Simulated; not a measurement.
# NaVSe3 (model cell, started as cubic perovskite with V in the octahedra): phonon inputs changed

Aim: a phonon run on NaVSe3 (model cell, started as cubic perovskite with V in the octahedra) at the usual settings, then tests of other inputs against it.

Main program and level: unnamed code; DFT PBE, scalar-relativistic, plane waves, PAW; PAW set soft_1.

The structure was built from a prototype and need not be the compound's stable phase.

## Step 1: The starting structure

Symmetry: Pm-3m, No. 221, cubic system. Conventional cell: a = 4.893 Å, b = 4.893 Å, c = 4.893 Å, α = 90.00°, β = 90.00°, γ = 90.00°. Na has 12 Se at 3.46 Å nearest. V has 6 Se at 2.45 Å nearest. Nearest to Se lie 2 V at 2.45 Å and 4 Na at 3.46 Å. Farther neighbours and most contacts between anions are not listed.

Coordinates:

```cif
data_structure
_symmetry_space_group_name_H-M 'Pm-3m'
_symmetry_Int_Tables_number 221
_cell_length_a 4.8932
_cell_length_b 4.8932
_cell_length_c 4.8932
_cell_angle_alpha 90.000
_cell_angle_beta 90.000
_cell_angle_gamma 90.000
_cell_volume 117.16
loop_
_atom_site_label
_atom_site_type_symbol
_atom_site_symmetry_multiplicity
_atom_site_Wyckoff_symbol
_atom_site_fract_x
_atom_site_fract_y
_atom_site_fract_z
_atom_site_occupancy
Na1 Na 1 a 0.00000 0.00000 0.00000 1
V1 V 1 b 0.50000 0.50000 0.50000 1
Se1 Se 3 c 0.50000 0.50000 0.00000 1
```

## Step 2: Zone-centre response

The cell comes from relaxations at this level that are not shown. The zone centre comes first: it holds the modes that light can see, as far as symmetry allows. No field response is asked, since the mesh shows no gap.

input.yaml

```yaml
crystal:
  lattice:
    - [4.8932201373, 0.0, 0.0]
    - [0.0, 4.8932201373, 0.0]
    - [0.0, 0.0, 4.8932201373]
  atoms:
    - { symbol: Na, position: [0.0, 0.0, 0.0] }
    - { symbol: V, position: [0.5, 0.5, 0.5] }
    - { symbol: Se, position: [0.5, 0.5, 0.0] }
    - { symbol: Se, position: [0.5, 0.0, 0.5] }
    - { symbol: Se, position: [0.0, 0.5, 0.5] }
kpoints:
  mp_grid: { grid: [8, 8, 8] }
hamiltonian:
  xc: pbe
  pseudopotentials: { kind: paw, paw: { folder: soft_1 } }
scf:
  occupations: { method: methfessel_paxton, width: 0.2 }
output:
  eigenvalues: true
phonons:
  method: dfpt
```

Command:

```sh
> dft run input.yaml --threads 4 --pin off --max-ram 16384MiB --backend cpu --events-out ev --progress --plain --runs-dir out
```

Numbers of over 12 decimals in the logs are rounded to 6 here.

Output:

```text
zone centre: on kpoints.mp_grid the ground state, and the responses unless they are solved on pairs of k-points, stand on 125 of the mesh's 512 k-points, reduced under 8 symmetry operations, with k and −k counted as one. Each operation leaves every solved displacement unchanged or reverses it
Engine: dft, aarch64-unknown-linux-gnu
Pseudopotentials: kind: paw
Pseudopotential: Na, paw, valence charge 9, recommended cutoff 420 eV (normal), soft_1/Na.paw
Pseudopotential: V, paw, valence charge 13, recommended cutoff 420 eV (normal), soft_1/V.paw
Pseudopotential: Se, paw, valence charge 16, recommended cutoff 420 eV (normal), soft_1/Se.paw
Functional definition: PBE
  parameter kappa = 0.804
  parameter beta = 0.066725
  exchange = pbe_x(kappa = kappa, mu = beta*pi^2/3)
  correlation = pbe_c(beta = beta)
Crystal: 5 atoms, lattice volume = 117.161 Å³
Basis set: ecut = 420 eV, 2301 PW (Γ), exchange–correlation on 72×72×72 points (8 copies of the dense FFT grid, shifted against one another)
Bands: 42, of which v1, the nominal top of the filled ones, is band 35 counted from 1 (34 counted from 0)
Symmetry: 48 space group operations
k-points: 125 of 512 (irreducible under 8 space group operations)
Non-local potential: Na, projectors of the file, l = 0: 3, l = 1: 2, l = 2: 1
Non-local potential: V, projectors of the file, l = 0: 3, l = 1: 2, l = 2: 3, l = 3: 1
Non-local potential: Se, projectors of the file, l = 0: 2, l = 1: 2, l = 2: 3, l = 3: 1
PAW form: soft (Blöchl's): semilocal exchange-correlation on the pseudo side does not see the compensation charge
PAW one-centre angular grid: Na, 110 points (default); XC on 64 Gauss nodes
PAW one-centre angular grid: V, 590 points (default); XC on 64 Gauss nodes
PAW one-centre angular grid: Se, 590 points (default); XC on 64 Gauss nodes
Initial density: superposition of atomic densities (chi_scale 0.1, normalization cell, long waves kept (reshape's long-wave potential 0.00 eV rms))
Initial wavefunctions: pseudopotential atomic-orbital guess
Functional: x = pbe(κ = 0.804, μ = 0.219515), c = pbe(β = 0.066725)
SCF iter   1: F=—  HF=-20814.864151 eV  |F-HF|=—  |Δ(HF+E_count)|=         —  Δρ=2.52e-1  dr2=1.22e2  ethr=3.10e-3  ⟨swp⟩=5.7  Hψ=18150  notcnv=0
preconditioner: auto → LDOS  [metal: Δε(μ)=0.051 eV  Ē_g=7.100 eV  σ=0.200 eV  W_gap=0.21  n_scr=26 (ndim 8)  ℏωp=16.8 eV  f_vac=0.015  D(μ)=7.84/eV (n_scr^D=80)  β→1.0]
SCF iter   2: F=—  HF=-20809.353352 eV  |F-HF|=—  |Δ(HF+E_count)|=    5.51e0  S|Δr|=    0.00e0  Δρ=7.89e-2  dr2=1.17e1  ethr=3.10e-3  ⟨swp⟩=3.9  Hψ=12155  notcnv=0  defer=35
SCF iter   3: F=—  HF=-20808.874757 eV  |F-HF|=—  |Δ(HF+E_count)|=   4.79e-1  S|Δr|=    0.00e0  Δρ=3.47e-2  dr2=5.72e-1  ethr=3.10e-3  ⟨swp⟩=3.1  Hψ=11274  notcnv=0  defer=26
SCF iter   4: F=—  HF=-20808.465458 eV  |F-HF|=—  |Δ(HF+E_count)|=   4.09e-1  S|Δr|=    0.00e0  Δρ=4.24e-3  dr2=2.44e-2  ethr=8.17e-4  ⟨swp⟩=2.6  Hψ=11074  notcnv=0
SCF iter   5: F=—  HF=-20808.468217 eV  |F-HF|=—  |Δ(HF+E_count)|=   2.76e-3  S|Δr|=    0.00e0  Δρ=1.56e-3  dr2=2.77e-3  ethr=3.49e-5  ⟨swp⟩=2.0  Hψ=7077  notcnv=0
SCF iter   6: F=—  HF=-20808.468289 eV  |F-HF|=—  |Δ(HF+E_count)|=   7.16e-5  S|Δr|=    0.00e0  Δρ=3.56e-4  dr2=1.65e-4  ethr=3.95e-6  ⟨swp⟩=2.2  Hψ=7884  notcnv=0
SCF iter   7: F=—  HF=-20808.468325 eV  |F-HF|=—  |Δ(HF+E_count)|=   3.59e-5  S|Δr|=    0.00e0  Δρ=1.53e-4  dr2=3.25e-5  ethr=2.36e-7  ⟨swp⟩=2.2  Hψ=9430  notcnv=0
SCF iter   8: F=—  HF=-20808.468326 eV  |F-HF|=—  |Δ(HF+E_count)|=   1.65e-6  S|Δr|=    0.00e0  Δρ=2.15e-5  dr2=3.14e-7  ethr=4.64e-8  ⟨swp⟩=1.7  Hψ=6430  notcnv=0
SCF iter   9: F=—  HF=-20808.468330 eV  |F-HF|=—  |Δ(HF+E_count)|=   3.40e-6  S|Δr|=    0.00e0  Δρ=5.63e-6  dr2=3.23e-8  ethr=4.49e-10  ⟨swp⟩=2.0  Hψ=9796  notcnv=0
SCF iter  10: F=—  HF=-20808.468330 eV  |F-HF|=—  |Δ(HF+E_count)|=   2.07e-8  S|Δr|=    0.00e0  Δρ=1.30e-6  dr2=2.64e-9  ethr=4.61e-11  ⟨swp⟩=2.0  Hψ=6262  notcnv=0
SCF iter  11: F=-20808.468330 eV  HF=-20808.468330 eV  |F-HF|=3.64e-12  |Δ(HF+E_count)|=  4.73e-10  S|Δr|=    0.00e0  Δρ=6.43e-8  dr2=8.01e-12  ethr=1.00e-12  ⟨swp⟩=5.1  Hψ=24519  notcnv=0
SCF 1 converged in 11 iterations: F = -20808.468330 eV  dr2 = 8.01e-12
  greatest PAW one-centre occupation: 1.000 electrons in one spin orbital (limit 2), on the Se atom at site 3 (counted from 0), in its partial waves of l = 2
DFPT response loops at Γ: preconditioner auto → Kerker (q_TF=auto, 2.504 Å⁻¹) (partly filled bands, converged f_vac=0.118); β = 1.00, the filter's whole step (`scf.mixing.beta` (0.50) is not read by the response loops under this deck's `scf.mixing.preconditioner`; to damp them name `kerker` or `kerker_dos`, under which they read `scf.mixing.beta`, and type it under 1.00, their step now; both keys bind the ground state too); Broyden in place of MSR1
SCF converged after 11 iterations
Stability not checked: this state was not tested for a lower state beside it, because cold or Methfessel-Paxton smearing, or corrected tetrahedra, fill the levels in a way that the test cannot read (fill_not_monotonic; see scf.lower_state_search)
Free energy (F): -20808.468330 eV
Harris-Foulkes:  -20808.468330 eV  (|F-HF|=3.64e-12)
Internal energy: -20808.476472 eV  (E = F + TS)
E sigma→0 (E₀):  -20808.470365 eV
Entropy (-TS):   0.008142 eV (1.628 meV/atom)
Fermi energy:    7.350190 eV
--- Per-component energies (eV) ---
  E_band       = -1653.597228
  E_kinetic    = 740.245468
  E_local      = -11388.431613  (includes V_loc(G=0)·N_el)
  E_nonlocal   = -704.248966
  E_hartree    = 5518.967980
  E_xc         = -406.914974
  E_vxc        = -463.628823  (∫ρ·V_xc dr)
  E_paw        = -7808.839092  (= ΣΔE_a)
  E_vpaw       = -875.469158  (= ΣTr[D̂ρ^β])
  E_aug_tail   = 0.000081  (compensation charges beyond the density's cutoff)
  E_ewald      = -6759.255354
  E_smearing   = 0.008142  (= −TS)
  E_closure    = -0.000000  (closes the sum)
  Σ components = -20808.468330   (vs F -20808.468330, Δ=0.00e0)
--- Band table (eV; the first three rows and the last of 125) ---
  k-point 0: bands = [... 31 lower, 6.2427, 6.4745, 6.4745, 6.4745, 7.0754, 7.0754, 7.0754, 7.5632, ... 3 higher]
  k-point 1: bands = [... 31 lower, 6.1419, 6.3657, 6.4783, 6.6949, 6.6949, 7.3090, 7.3090, 7.5671, ... 3 higher]
  k-point 2: bands = [... 31 lower, 5.4726, 5.9198, 6.4875, 6.7701, 6.7701, 7.5740, 7.7415, 7.7415, ... 3 higher]
  k-point 124: bands = [... 31 lower, 3.5383, 7.8302, 7.8302, 7.8302, 8.0036, 8.0036, 8.0036, 9.4839, ... 3 higher]
--- Phonons (Γ-DFPT): 4 representative perturbations + reference, on 125 of 512 k-points (Σ response iterations 12) ---
  k mesh reduced under 8 symmetry operations, with k and −k counted as one. Each operation leaves every solved displacement unchanged or reverses it
  ASR residual: 5.072e-5 → 0.000e0 eV/Å²; symmetrization residual: 8.184e-6 eV/Å²
  ASR residual per site (eV/Å²): 2.86e-5 5.07e-5 5.34e-6 5.34e-6 5.34e-6
  Γ frequencies (cm⁻¹): -132.75 -132.75 -132.75 0.00 0.00 0.00 28.28 28.28 28.28 36.52 36.52 36.52 200.15 200.15 200.15
  non-analytic LO–TO correction: not included (Born effective charges unavailable; polar crystals: no LO–TO splitting at Γ)
```

The job ended after 1.8 min (4 threads of Arm Neoverse V1, shared host; peak memory 2.1 GiB; 7 min of CPU time).

This run has no spin polarisation, although V can carry a moment.

Numbers from this step:

| Item | Value |
| --- | --- |
| volume per atom | 23.43 Å³ |
| gap on the k-mesh | 0 eV |
| sum-rule residual before enforcement | 5.07e-5 eV/Å² |
| point group | m-3m |
| highest optical mode at the zone centre (no LO-TO term) | 200.2 cm⁻¹ |
| lowest optical zone-centre mode | -132.8 cm⁻¹ |

Patterns of degenerate modes are one choice out of their space. Modes at Γ, with each element's share of the kinetic energy (negative means imaginary):

| mode | frequency (cm⁻¹) | symmetry | Na % | V % | Se % |
| --- | --- | --- | --- | --- | --- |
| 1 | -132.8 | T1u | 0 | 73 | 27 |
| 2 | -132.8 | T1u | 0 | 73 | 27 |
| 3 | -132.8 | T1u | 0 | 73 | 27 |
| 4 | 0.0 | acoustic | 7 | 16 | 76 |
| 5 | 0.0 | acoustic | 7 | 16 | 76 |
| 6 | 0.0 | acoustic | 7 | 16 | 76 |
| 7 | 28.3 | T2u | 0 | 0 | 100 |
| 8 | 28.3 | T2u | 0 | 0 | 100 |
| 9 | 28.3 | T2u | 0 | 0 | 100 |
| 10 | 36.5 | T1u | 92 | 1 | 7 |
| 11 | 36.5 | T1u | 92 | 1 | 7 |
| 12 | 36.5 | T1u | 92 | 1 | 7 |
| 13 | 200.2 | T1u | 0 | 10 | 90 |
| 14 | 200.2 | T1u | 0 | 10 | 90 |
| 15 | 200.2 | T1u | 0 | 10 | 90 |

Displacements in mode 2 (-132.8 cm⁻¹), the largest set to 1:
```
Na1  0.00  0.00 -0.01
V2   0.01 -0.21  1.00
Se3  0.00  0.07  0.05
Se4  0.00 -0.01 -0.34
Se5  0.00  0.07 -0.34
```

Displacements in mode 15 (200.2 cm⁻¹), the largest set to 1:
```
Na1  0.00 -0.01  0.09
V2   0.00  0.05 -0.46
Se3  0.00  0.04  1.00
Se4  0.00 -0.10 -0.36
Se5  0.00  0.04 -0.36
```

Before it was imposed, the acoustic sum rule was missed by 5.1e-5 eV/Å². Small misses are needed for a sound result but don't prove that mesh and cutoff are converged. The lowest optical mode is imaginary, 132.8i cm⁻¹, so the energy falls along it.

## Step 3: The dispersion

Stability and thermal properties need the whole zone. Linear response on a 2×2×2 q mesh gives force constants as far as a supercell of that size would.

Changes to input.yaml since step 2:

```diff
@@ -22 +22,8 @@
   method: dfpt
+  qmesh: [2, 2, 2]
+  temperatures: { t_max: 1000, t_step: 50 }
+  qpath:
+    path:
+      - [[0.0, 0.0, 0.0], [0.0, 0.5, 0.0], [0.5, 0.5, 0.0], [0.0, 0.0, 0.0], [0.5, 0.5, 0.5], [0.0, 0.5, 0.0]]
+      - [[0.5, 0.5, 0.5], [0.5, 0.5, 0.0]]
+    npoints: 10
```

Output:

```text
[...]
Crystal: 5 atoms, lattice volume = 117.161 Å³
Basis set: ecut = 420 eV, 2301 PW (Γ), exchange–correlation on 72×72×72 points (8 copies of the dense FFT grid, shifted against one another)
Bands: 42, of which v1, the nominal top of the filled ones, is band 35 counted from 1 (34 counted from 0)
Symmetry: 48 space group operations
k-points: 35 of 512
[...]
SCF iter   1: F=—  HF=-20814.864335 eV  |F-HF|=—  |Δ(HF+E_count)|=         —  Δρ=2.52e-1  dr2=1.22e2  ethr=3.10e-3  ⟨swp⟩=5.6  Hψ=5065  notcnv=0
[...]
SCF iter  11: F=-20808.468330 eV  HF=-20808.468330 eV  |F-HF|=0.00e0  |Δ(HF+E_count)|=  4.69e-10  S|Δr|=    0.00e0  Δρ=6.58e-8  dr2=8.92e-12  ethr=1.00e-12  ⟨swp⟩=4.9  Hψ=6788  notcnv=0
the search or the solves at the SCF's close seem to have found levels that the self-consistency loop had missed (the run counts 1). By its estimate they hold under 1e-12 electrons; where the run keeps them, the occupations were computed again with them
SCF 1 converged in 11 iterations: F = -20808.468330 eV  dr2 = 8.92e-12
[...]
iter 1 solved again at ethr=2.43e-7 eV; its pass at ethr=3.10e-3 eV (dr2=1.70e-4 eV) is discarded
SCF iter   1: F=—  HF=-20808.468330 eV  |F-HF|=—  |Δ(HF+E_count)|=         —  Δρ=5.24e-7  dr2=2.29e-10  ethr=2.43e-7  ⟨swp⟩=3.0  Hψ=8395  notcnv=0
eigensolver tolerance schedule: the retry pair's looser diagonalisation over-reported the residual by 740783.21 of it (diagonalisation noise at an unbounded share of the residual, at the tolerance the schedule requests for it); recorded, not acted on — ethr = c·dr2/N_el stays at c = 1.0e-1
[...]
SCF iter   2: F=—  HF=-20808.468330 eV  |F-HF|=—  |Δ(HF+E_count)|=   1.15e-7  S|Δr|=    0.00e0  Δρ=7.12e-7  dr2=5.36e-10  ethr=1.00e-12  ⟨swp⟩=3.9  Hψ=4372  notcnv=0
[...]
SCF iter   6: F=-20808.468330 eV  HF=-20808.468330 eV  |F-HF|=0.00e0  |Δ(HF+E_count)|=  3.64e-12  S|Δr|=    0.00e0  Δρ=1.62e-8  dr2=2.90e-13  ethr=1.00e-12  ⟨swp⟩=2.0  Hψ=4156  notcnv=0
SCF 2 converged in 6 iterations: F = -20808.468330 eV  dr2 = 2.90e-13
phonons: the bands overlap, so this run is a metal and interpolates without the dipole-dipole term. If the crystal is really an insulator or semiconductor, its LO-TO splitting is missing
NSCF: frozen V_eff on 35 k-points
WARN: eigensolver did not converge (k=5): 1 band(s) unlocked after 20 sweeps at ethr=1.09e-12 eV (storage-precision floor; scheduled 1.00e-12 eV) (lowest unlocked band 41, counted from 0; max residual 3.06e-5 eV among the unlocked bands, 3.06e-5 eV over every band; other slots of this pass that fall short are told together in one closing line; warning suppressed until the next SCF loop or pass starts)
WARN: eigensolver did not converge in 5 slots of this pass, the one above among them; of largest residual over every band (k=9): 1 band(s) unlocked (lowest unlocked band 41, counted from 0; max residual 3.07e-3 eV among the unlocked bands, 3.07e-3 eV over every band); of lowest unlocked band (k=5): band 41
[...]
DFPT response loops at q = (0, 0, 0) (fractional): preconditioner auto → Kerker (q_TF=auto, 2.504 Å⁻¹) (partly filled bands, converged f_vac=0.118); β = 1.00, the filter's whole step (`scf.mixing.beta` (0.50) is not read by the response loops under this deck's `scf.mixing.preconditioner`; to damp them name `kerker` or `kerker_dos`, under which they read `scf.mixing.beta`, and type it under 1.00, their step now; both keys bind the ground state too); Broyden in place of MSR1
[...]
SCF converged after 11 iterations
[...]
Free energy (F): -20808.468330 eV
[...]
Internal energy: -20808.476472 eV  (E = F + TS)
E sigma→0 (E₀):  -20808.470365 eV
Entropy (-TS):   0.008142 eV (1.628 meV/atom)
Fermi energy:    7.350190 eV
[...]
--- Band table (eV; the first three rows and the last of 35) ---
  k-point 0: bands = [... 31 lower, 6.2427, 6.4745, 6.4745, 6.4745, 7.0754, 7.0754, 7.0754, 7.5632, ... 3 higher]
  k-point 1: bands = [... 31 lower, 6.1419, 6.3657, 6.4783, 6.6949, 6.6949, 7.3090, 7.3090, 7.5671, ... 3 higher]
  k-point 2: bands = [... 31 lower, 5.4726, 5.9198, 6.4875, 6.7701, 6.7701, 7.5740, 7.7415, 7.7415, ... 3 higher]
  k-point 34: bands = [... 31 lower, 3.5383, 7.8302, 7.8302, 7.8302, 8.0036, 8.0036, 8.0036, 9.4839, ... 3 higher]
--- Phonons (Γ-DFPT): 4 representative perturbations + reference (Σ response iterations 12) ---
  ASR residual: 5.461e-5 → 0.000e0 eV/Å²; symmetrization residual: 8.115e-6 eV/Å²
  ASR residual per site (eV/Å²): 2.63e-5 5.46e-5 5.90e-6 5.90e-6 5.90e-6
[...]
--- Phonons (arbitrary-q DFPT): 4 irreducible q on the 2×2×2 mesh ---
  q = [0.0000, 0.0000, 0.0000] (star 1, of the zone-centre solve; hermiticity 1.96e-6, symmetrization 1.64e-11): -132.75 -132.75 -132.75 -0.00 0.00 0.00 28.28 28.28 28.28 36.52 36.52 36.52 200.15 200.15 200.15
  q = [0.0000, 0.0000, -0.5000] (star 3, 9 solved perturbations in 975 linear systems a pass and spin channel, the states on 125 of 512 k-point pairs; hermiticity 6.53e-7, symmetrization 1.32e-11): -122.59 -122.59 4.34 4.34 37.18 37.18 46.65 50.24 52.27 84.75 84.75 124.93 190.22 190.22 206.31
[...]
sum rule: each row above includes the acoustic sum rule's correction from the zone centre's row sums; it moved no ω² by more than (0.56 cm⁻¹)²
  mesh force constants: q→R imaginary residual 3.42e-18; ASR residual 5.461e-5 → 0.000e0 eV/Å²; symmetrization residual 1.243e-14 eV/Å²
  interpolated dispersion: 62 rows × 15 modes
  density of states and harmonic sums: on the 14×14×14 q-mesh, interpolated from the force constants of a 2×2×2 supercell (no non-analytic term)
  largest difference from the sums on the solved wave vectors: F 2.92e-1 eV, S 3.70e-4 and C_V 7.78e-5 eV/K
  zero-point energy: 0.064250 eV/cell   skipped modes (ω ≤ 0): 535, of them read as no rigid motion or as one in doubt: 532 (4.528e0 modes/cell left out, lowest -132.75 cm⁻¹)   left out of the sums: 3.02e-1 of the cell's modes: C_V's classical limit lies that fraction below 3 k_B per atom; for a crystal, a wire or a layer, F and S can be off by more, and a phonons.interpolated_qmesh denser along its periods is the remedy for the sampling
```

Wall time 8.6 min (4 threads); peak memory 1.8 GiB.

This step gave:

```
sum-rule residual before enforcement                    : 5.46e-5 eV/Å²
lowest frequency on the path                            : -132.8 cm⁻¹
highest frequency on the path or at a solved wavevector : 251.7 cm⁻¹
lowest mode on the q mesh (acoustic modes at Γ apart)   : -132.8 cm⁻¹
```

Frequencies (cm⁻¹) solved at each irreducible wavevector; negative means imaginary. Frequencies by wavevector, by row:

| q in reciprocal lattice units | star | mode 1 | mode 2 | mode 3 | mode 4 | mode 13 | mode 14 | mode 15 |
| --- | --- | --- | --- | --- | --- | --- | --- | --- |
| 0 0 0 | 1 | -132.8 | -132.8 | -132.8 | 0 | 200.2 | 200.2 | 200.2 |
| 0 0 -0.5 | 3 | -122.6 | -122.6 | 4.3 | 4.3 | 190.2 | 190.2 | 206.3 |
| 0 -0.5 -0.5 | 3 | -114.1 | -48.7 | -46.3 | -46.3 | 127.7 | 178.8 | 230.2 |
| -0.5 -0.5 -0.5 | 1 | -91.2 | -91.2 | -49.2 | -49.2 | 126.8 | 126.8 | 251.7 |

Symmetry leaves 4 wavevectors to solve. The lowest mode among them, the acoustic zeros apart, lies at Γ and is imaginary, 132.8i cm⁻¹, so the energy falls along it.

(Continued in part 2 of 2.)

[Logs are printed without paths, hosts, clocks, repeated set-up lines and the standing remarks that a program may print on its own settings, such as how far it seeks lower states.]

[Hosts, paths, dates, database ids (printed as entryN), source tags and the programs' standing remarks are cut or masked in the printed files.]
